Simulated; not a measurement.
## What SnH2 (model cell, started as CdI2 type) distorts into

Which phase does SnH2 (model cell, started as CdI2 type) fall into along its unstable mode, and how much energy does it gain?

Main program and level: unnamed code; DFT PBEsol, scalar-relativistic, plane waves, PAW.

Report form: the programs' logs are mostly left out.

The structure was built from a prototype and need not be the compound's stable phase.

## (1) Starting point

Symmetry: P-3m1, No. 164, trigonal system. Conventional cell: a = 3.597 Å, b = 3.597 Å, c = 3.141 Å, α = 90.00°, β = 90.00°, γ = 120.00°. Sn has 6 H at 2.19 Å nearest. H has 3 Sn at 2.19 Å nearest. Farther neighbours are not listed.

## (2) Response at finite wavevector

The cell comes from relaxations at this level that are not shown. Stability and thermal properties need the whole zone. Linear response on a 3×3×4 q mesh gives force constants as far as a supercell of that size would.

Contents of input.yaml:

```yaml
crystal:
  lattice:
    - [3.5965558943, 0.0, 0.0]
    - [-1.7982779471, 3.1147087706, 0.0]
    - [0.0, 0.0, 3.1406510309]
  atoms:
    - { symbol: Sn, position: [0.0, 0.0, 0.0] }
    - { symbol: H, position: [0.3333333333, 0.6666666667, 0.219013677] }
    - { symbol: H, position: [0.6666666667, 0.3333333333, 0.780986323] }
kpoints:
  mp_grid: { grid: [15, 15, 16] }
hamiltonian:
  xc: pbesol
scf:
  occupations: { method: methfessel_paxton, width: 0.2 }
output:
  eigenvalues: true
phonons:
  method: dfpt
  qmesh: [3, 3, 4]
  temperatures: { t_max: 1000, t_step: 50 }
  qpath:
    path:
      - [[0.0, 0.0, 0.0], [0.5, 0.0, 0.0], [0.33333333, 0.33333333, 0.0], [0.0, 0.0, 0.0], [0.0, 0.0, 0.5], [0.5, 0.0, 0.5], [0.33333333, 0.33333333, 0.5], [0.0, 0.0, 0.5]]
      - [[0.5, 0.0, 0.5], [0.5, 0.0, 0.0]]
      - [[0.33333333, 0.33333333, 0.5], [0.33333333, 0.33333333, 0.0]]
    npoints: 10
```

On the command line:

```console
$ dft run input.yaml --threads 4 --pin off --max-ram 7168MiB --backend cpu --events-out ev --progress --plain --runs-dir out
```

Run time: 9.6 min. Hardware: 4 threads of Arm Neoverse V2, shared host; peak memory 3.6 GiB; 37 min of CPU time.

This step gave:

```
volume per atom                                         : 11.73 Å³
gap on the k-mesh                                       : 0 eV
sum-rule residual before enforcement                    : 2.37e-4 eV/Å²
lowest frequency on the path                            : -580.6 cm⁻¹
point group                                             : -3m
highest frequency on the path or at a solved wavevector : 856.4 cm⁻¹
highest optical mode at the zone centre (no LO-TO term) : 815.2 cm⁻¹
lowest optical zone-centre mode                         : -280.6 cm⁻¹
lowest mode on the q mesh (acoustic modes at Γ apart)   : -580.6 cm⁻¹
```

Frequencies (cm⁻¹) solved at each irreducible wavevector; negative means imaginary. Frequencies by wavevector, by row:

```csv
q in reciprocal lattice units,star,mode 1,mode 2,mode 3,mode 4,mode 5,mode 6,mode 7,mode 8,mode 9
0 0 0,1,-280.6,-280.6,0,0,0,454.4,780.9,815.2,815.2
0 0 0.25,2,-106.9,-106.9,76,117.5,117.5,564.4,775.3,780.4,780.4
0 0 -0.5,1,-61.2,-61.2,120.8,314.3,314.3,681,762.1,796.9,796.9
0 0.3333 0,6,23.7,25.7,128.1,435.2,458.2,504,650.8,790.7,801.8
0 0.3333 0.25,6,-23.6,69.3,112.1,337.4,504,555.3,677,779.8,791
0 0.3333 -0.5,6,-36.4,92.8,123.4,450.6,490.8,547.2,712.1,744.5,802.3
0 0.3333 -0.25,6,-20.6,57.4,125.7,317.6,518.3,550.7,694.1,754.7,783.3
0.3333 0.3333 0,2,-580.6,14.1,110.4,110.4,481.5,481.5,693.9,719.5,719.5
0.3333 0.3333 0.25,4,-215.1,97.9,97.9,102.3,414.6,414.6,670.6,741.1,741.1
0.3333 0.3333 -0.5,2,-54,74.4,74.4,311.5,339.1,339.1,667.5,753.6,753.6
```

Interpolated from a 3×3×4 q mesh. The phonon branches at the labelled points (cm⁻¹):

```csv
point,branch 1,branch 2,branch 3,branch 4,branch 5,branch 6,branch 7,branch 8,branch 9
Γ,-281,-281,0,0,0,454,781,815,815
halfway,-19,26,108,350,396,522,683,796,840
M,17,33,82,319,463,600,675,730,744
halfway,-387,18,66,152,443,574,672,730,747
K,-581,14,110,110,482,482,694,720,720
halfway,24,31,116,321,483,498,632,782,850
Γ,-281,-281,0,0,0,454,781,815,815
halfway,-107,-107,76,118,118,564,775,780,780
A,-61,-61,121,314,314,681,762,797,797
halfway,-44,92,119,483,495,564,720,780,789
L,-82,-27,136,321,463,607,669,724,794
halfway,-87,39,125,303,399,492,668,754,770
H,-54,74,74,312,339,339,668,754,754
halfway,-34,102,114,479,492,534,710,751,807
A,-61,-61,121,314,314,681,762,797,797
jump to L,-82,-27,136,321,463,607,669,724,794
halfway,13,64,113,329,446,610,680,720,767
M,17,33,82,319,463,600,675,730,744
jump to H,-54,74,74,312,339,339,668,754,754
halfway,-215,98,98,102,415,415,671,741,741
K,-581,14,110,110,482,482,694,720,720
```

Symmetry leaves 10 wavevectors to solve. The lowest mode among them, the acoustic zeros apart, lies at q = (0.333, 0.333, 0) and is imaginary, 580.6i cm⁻¹, so the energy falls along it.

## (3) The mode frozen in, largest atomic shift 0 Å

The mode followed lies at q = (0.333, 0.333, 0) with frequency 580.6i cm⁻¹, the softest among the wavevectors solved. At small amplitude the distorted cell has space group no. 147 by a symmetry search on the positions. The undistorted cell that holds it gives the zero of energy on the same k mesh.

System of this step: SnH2 (model cell, started as CdI2 type). The structure is trigonal, space group P-3m1 (No. 164). Conventional cell: a = 3.597 Å, b = 3.597 Å, c = 3.141 Å, α = 90.00°, β = 90.00°, γ = 120.00°. Sn has 6 H at 2.19 Å nearest. Nearest to H lie 3 Sn at 2.19 Å. Farther neighbours are not listed.

Contents of input.yaml:

```yaml
crystal:
  lattice:
    - [0.0, 0.0, 3.1406510309]
    - [5.3948338414, 3.1147087706, 0.0]
    - [0.0, 6.2294175411, 0.0]
  atoms:
    - { symbol: Sn, position: [0.0, 0.3333333333, 0.3333333333] }
    - { symbol: Sn, position: [0.0, 0.6666666667, 0.6666666667] }
    - { symbol: Sn, position: [0.0, 0.0, 1.0] }
    - { symbol: H, position: [0.219013677, 0.0, 0.3333333333] }
    - { symbol: H, position: [0.219013677, 0.3333333333, 0.6666666667] }
    - { symbol: H, position: [0.219013677, 0.6666666667, 1.0] }
    - { symbol: H, position: [0.780986323, 0.3333333333, 1.0] }
    - { symbol: H, position: [0.780986323, 0.6666666667, 0.3333333333] }
    - { symbol: H, position: [0.780986323, 1.0, 0.6666666667] }
kpoints:
  mp_grid: { grid: [12, 9, 9] }
hamiltonian:
  xc: pbesol
scf:
  occupations: { method: methfessel_paxton, width: 0.2 }
output:
  forces: true
  stress: true
  eigenvalues: true
```

It took 4.5 s on 4 threads; peak memory 0.62 GiB; 17 s of CPU time.

This step gave:

* pressure: -0.03167 GPa
* energy from the undistorted cell: 0 meV/atom

The run ends at a pressure of -0.03 GPa, with forces up to 0.0070 eV/Å.

## (4) The mode frozen in, largest atomic shift 0.32 Å

The atoms are moved along the unstable eigenvector, the largest shift by 0.32 Å, with the cell fixed.

Contents of input.yaml:

```yaml
crystal:
  lattice:
    - [0.0, 0.0, 3.1406510309]
    - [5.3948338414, 3.1147087706, 0.0]
    - [0.0, 6.2294175411, 0.0]
  atoms:
    - { symbol: Sn, position: [0.0001741558, 0.3333333223, 0.3333333444] }
    - { symbol: Sn, position: [-0.0001734085, 0.6666666776, 0.6666666557] }
    - { symbol: Sn, position: [-7.473e-07, 0.0, 1.0] }
    - { symbol: H, position: [0.2190139563, 0.0593151907, 0.3038693992] }
    - { symbol: H, position: [0.2190136782, 0.3038668458, 0.6368175589] }
    - { symbol: H, position: [0.2190133965, 0.6368201013, 1.0593152075] }
    - { symbol: H, position: [0.7809866023, 0.362800502, 0.9406847954] }
    - { symbol: H, position: [0.7809863242, 0.6965157744, 0.3627998209] }
    - { symbol: H, position: [0.7809860425, 0.9406847925, 0.696513232] }
kpoints:
  mp_grid: { grid: [12, 9, 9] }
hamiltonian:
  xc: pbesol
scf:
  occupations: { method: methfessel_paxton, width: 0.2 }
output:
  forces: true
  stress: true
  eigenvalues: true
```

It took 11 s on 4 threads; peak memory 0.72 GiB; 44 s of CPU time.

This step gave:

```
pressure                         : 2.600 GPa
energy from the undistorted cell : -11.83 meV/atom
```

The energy, extrapolated to zero smearing, is -11.83 meV/atom against the undistorted cell.

The run ends at a pressure of 2.60 GPa, with forces up to 0.10 eV/Å.

## (5) Energy along the mode, all amplitudes (two of the runs are shown above)

An imaginary frequency means negative curvature, so the energy should fall and then rise again as anharmonic terms take over.

Numbers from this step:

```yaml
depth_at_the_lowest_point_sampled: 11.83 meV/atom
largest_atomic_shift_at_that_point: 0.32 Å
```

The energy from the parent by largest atomic shift:

```csv
largest atomic shift (Å),energy from the parent (meV/atom)
0.000,0
0.040,-0.714
0.080,-2.57
0.140,-6.31
0.220,-10.9
0.320,-11.8
0.450,-2.31
0.600,39.0
```

Displacement at unit largest shift by atom:

```csv
atom,x (Å),y (Å),z (Å),size
Sn1,0.00,0.00,0.00,0.00
Sn2,0.00,0.00,0.00,0.00
Sn3,0.00,0.00,0.00,0.00
H4,1.00,0.00,0.00,1.00
H5,-0.50,-0.87,0.00,1.00
H6,-0.50,0.86,0.00,1.00
H7,0.50,-0.87,0.00,1.00
H8,0.50,0.86,0.00,1.00
H9,-1.00,0.00,0.00,1.00
```

The lowest of the steps tried is at 0.32 Å, 11.8 meV/atom below the parent; the bottom of the well need not coincide with a step.

## (6) Relaxing from the distorted cell

Starting from the lowest point found, all atoms and the cell are let go, so that strain and other modes of the same symmetry can join in.

input.yaml, as its differences from that of step 4:

```diff
@@ -25 +25,6 @@
   eigenvalues: true
+relax:
+  adjacent_minimum: "off"
+  f_tol: 0.002
+  max_steps: 120
+  cell: { stress_tol: 0.03 }
```

Wall time 6.4 min (4 threads); peak memory 0.83 GiB; 25 min of CPU time.

Relaxation path (22 of 30):

```csv
step,energy less that of the first step (eV),largest force component (eV/Å),pressure (GPa),volume (Å³)
1,0.0000,0.1043,2.60,105.55
2,0.0652,0.2344,-3.20,121.33
4,-0.0611,0.1057,-0.49,113.49
5,-0.0847,0.2409,-0.92,115.64
7,-0.1557,0.0381,0.09,119.99
8,-0.1966,0.0582,0.16,123.94
9,-0.0863,0.3450,-0.82,120.67
11,-0.1991,0.0091,0.00,124.52
12,-0.1992,0.0099,-0.03,124.95
13,-0.1999,0.0085,-0.09,126.18
15,-0.2208,0.1153,-0.59,129.50
16,-0.2287,0.0593,-0.52,129.97
18,-0.2829,0.0856,-0.01,126.55
19,-0.3429,0.1191,-0.65,124.67
20,-0.3968,0.1900,-0.82,121.42
22,-0.4114,0.0692,-0.46,119.80
23,-0.4199,0.0260,0.03,119.71
24,-0.4224,0.0077,0.03,119.76
26,-0.4225,0.0004,0.00,119.95
27*,-0.4411,0.0010,0.08,119.95
29,-0.4410,0.0008,0.00,120.31
30*,-0.4412,0.0009,0.00,120.31
```

Relaxation steps marked * repeat the geometry before them on a plane-wave basis chosen anew for their cell, so energy and pressure can jump there. Other such steps can lie between the rows shown. Relaxation steps 2, 9, 10, 22 were tried and not accepted.

The run keeps the 3 symmetry operations that it works with, so distortions that break them were not tested.

```csv
cell as run,before,after,change
a (Å),3.141,2.981,-5.1 %
b (Å),6.229,6.826,+9.6 %
c (Å),6.229,6.826,+9.6 %
volume (Å³/atom),11.73,13.37,+14.0 %
```

The atoms that moved most (Å, as changes of fractional coordinates times the final cell):

```csv
atom,dx,dy,dz,length
H4,0.703,-0.452,-1.270,1.520
H5,-0.743,-0.382,-1.270,1.520
H6,0.040,0.835,-1.270,1.520
H9,-0.702,0.450,1.270,1.520
H7,-0.038,-0.833,1.270,1.520
H8,0.741,0.384,1.270,1.520
Sn2,0.000,0.000,0.690,0.690
Sn1,0.000,0.000,-0.689,0.689
```

Final coordinates:

```cif
data_structure
_symmetry_space_group_name_H-M 'P 1'
_symmetry_Int_Tables_number 1
_cell_length_a 2.9813
_cell_length_b 6.8262
_cell_length_c 6.8262
_cell_angle_alpha 60.000
_cell_angle_beta 90.000
_cell_angle_gamma 90.000
_cell_volume 120.31
loop_
_atom_site_label
_atom_site_type_symbol
_atom_site_fract_x
_atom_site_fract_y
_atom_site_fract_z
_atom_site_occupancy
Sn1 Sn 0.76914 0.33333 0.33333 1
Sn2 Sn 0.23116 0.66667 0.66667 1
Sn3 Sn 0.99965 0.00000 0.00000 1
H4 H 0.79294 0.17816 0.17818 1
H5 H 0.79294 0.17818 0.64367 1
H6 H 0.79294 0.64367 0.17816 1
H7 H 0.20707 0.35636 0.82186 1
H8 H 0.20707 0.82179 0.35636 1
H9 H 0.20707 0.82186 0.82179 1
```

This step gave:

| Quantity | Value |
| --- | --- |
| pressure | 7.09e-4 GPa |
| volume per atom | 13.37 Å³ |

The distorted start has space group P3; the relaxation ends in P-3m1.

## (7) Outcome

| Property | Result |
| --- | --- |
| unstable mode of the parent | q = (0.333, 0.333, 0), 581i cm⁻¹ |
| depth at the lowest point sampled | 11.8 meV/atom |
| largest atomic shift at that point | 0.32 Å |
| space group reached (within 0.01 Å) | P-3m1 |
| energy gained over the parent (first relaxation, on the mesh of the frozen mode) | 60.9 meV/atom |
| volume per atom, phase reached | 13.4 Å³ |

Along this mode the structure falls into P-3m1, 60.9 meV/atom below the parent. At the parent's cell the well is 11.83 meV/atom deep on the steps tried, with its lowest point at a shift of 0.32 Å. Relaxing atoms and cell changes the gain by +49.06 meV/atom against the lowest step (energies at zero smearing). Most of the total comes from this relaxation. The end point has the space group of the parent. The modes of the phase reached were not computed on this path. Of the 3 patterns followed to their end from this parent, this one ends 40.8 meV/atom above the lowest, P4/mmm. Each path keeps the symmetry of its pattern, so a lower phase may lie along a pattern not tried. With no gap, or one that is small against the smearing, the frequencies hang on the k mesh and the smearing, most of all near Kohn anomalies. The volume moved by more than a tenth on the k mesh of the start, so the energy gain is rough. Spin-orbit coupling is left out, which can matter for the heavy elements here. A phonon run warned that its eigensolver left some bands unconverged in a pass. The starting cell was built on a prototype and not taken from a measurement, so the phase need not exist.

[Logs are printed without paths, hosts, clocks, repeated set-up lines and the standing remarks that a program may print on its own settings, such as how far it seeks lower states.]

[Hosts, paths, dates, database ids (printed as entryN), source tags and the programs' standing remarks are cut or masked in the printed files.]
